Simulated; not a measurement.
## Simulated STM of Co monolayer on Mo(110), started ferromagnetic

The cell holds 10 atoms: 8 Mo and 2 Co. Its edges and angles: a = 4.455 Å, b = 3.150 Å, c = 25.667 Å, α = 90.0°, β = 90.0°, γ = 90.0°. Vacuum lies along c.

```
Mo Co
1.0
     4.45477    0.00000    0.00000
     0.00000    3.15000    0.00000
     0.00000    0.00000   25.66656
Mo Co
8 2
Direct
  0.00000 0.00000 0.33117
  0.50000 0.50000 0.33117
  0.00000 0.50000 0.41795
  0.50000 0.00000 0.41795
  0.00000 0.00000 0.50529
  0.50000 0.50000 0.50529
  0.00000 0.50000 0.59274
  0.50000 0.00000 0.59274
  0.00000 0.00000 0.66648
  0.50000 0.50000 0.66648
```

```
method                                                              : plane-wave DFT, PBE, built-in PAW; Tersoff-Hamann images (and 2 further levels or steps)
program                                                             : unnamed code
settings of one run                                                 : cutoff 420 eV, 14×20×1 k-mesh, Fermi-Dirac occupations, smearing width 0.05 eV, collinear spin, surface Co monolayer on Mo(110), started ferromagnetic, biases (-0.2, -0.7, -1.5, 0.2, 0.7, 1.5) V, heights (3, 5) Å, starting moments 0 0 0 0 0 0 0 0 3 3 μB
cost                                                                : 4 runs, 15 min in all on 4 threads of Arm Neoverse V2, shared host (the runs of this entry)
notes                                                               : The run is spin-polarised, with a total moment of 2.71 μB a cell (absolute 3.34). The program’s warnings: xc potential rough in thin density. The in-plane cell was held at the value typed in, not relaxed. Spin-orbit coupling is left out, which matters for the bands of elements this heavy.
work function                                                       : 4.29 eV
filled states, sample bias -0.2 V, setpoint the mean density at 3 Å : corrugation 0.053 Å, highest over Co
filled states, sample bias -0.2 V, setpoint the mean density at 5 Å : corrugation 0.0042 Å, too flat to name a site
filled states, sample bias -0.7 V, setpoint the mean density at 3 Å : corrugation 0.049 Å, highest over Co
filled states, sample bias -0.7 V, setpoint the mean density at 5 Å : corrugation 0.0042 Å, too flat to name a site
filled states, sample bias -1.5 V, setpoint the mean density at 3 Å : corrugation 0.012 Å, highest 1.3 Å off the nearest upper atom (Co)
filled states, sample bias -1.5 V, setpoint the mean density at 5 Å : corrugation 0.0032 Å, too flat to name a site
empty states, sample bias +0.2 V, setpoint the mean density at 3 Å  : corrugation 0.044 Å, highest over Co
empty states, sample bias +0.2 V, setpoint the mean density at 5 Å  : corrugation 0.0018 Å, too flat to name a site
empty states, sample bias +0.7 V, setpoint the mean density at 3 Å  : corrugation 0.048 Å, highest over Co
empty states, sample bias +0.7 V, setpoint the mean density at 5 Å  : corrugation 0.0030 Å, too flat to name a site
empty states, sample bias +1.5 V, setpoint the mean density at 3 Å  : corrugation 0.058 Å, highest over Co
empty states, sample bias +1.5 V, setpoint the mean density at 5 Å  : corrugation 0.0043 Å, too flat to name a site
```

The bright spots lie over Co or, by bias and height, over a site between the upper atoms in the filled states and over Co in the empty states, with corrugations from 0.0018 to 0.058 Å. Between 3 and 5 Å the density falls as exp(−2κz) with κ from 0.95 to 1.20 Å⁻¹, so the current drops by a factor of 6.7 to 11 per ångström.

[Logs are printed without paths, hosts, clocks, repeated set-up lines and the standing remarks that a program may print on its own settings, such as how far it seeks lower states.]

[Hosts, paths, dates, database ids (printed as entryN), source tags and the programs' standing remarks are cut or masked in the printed files.]
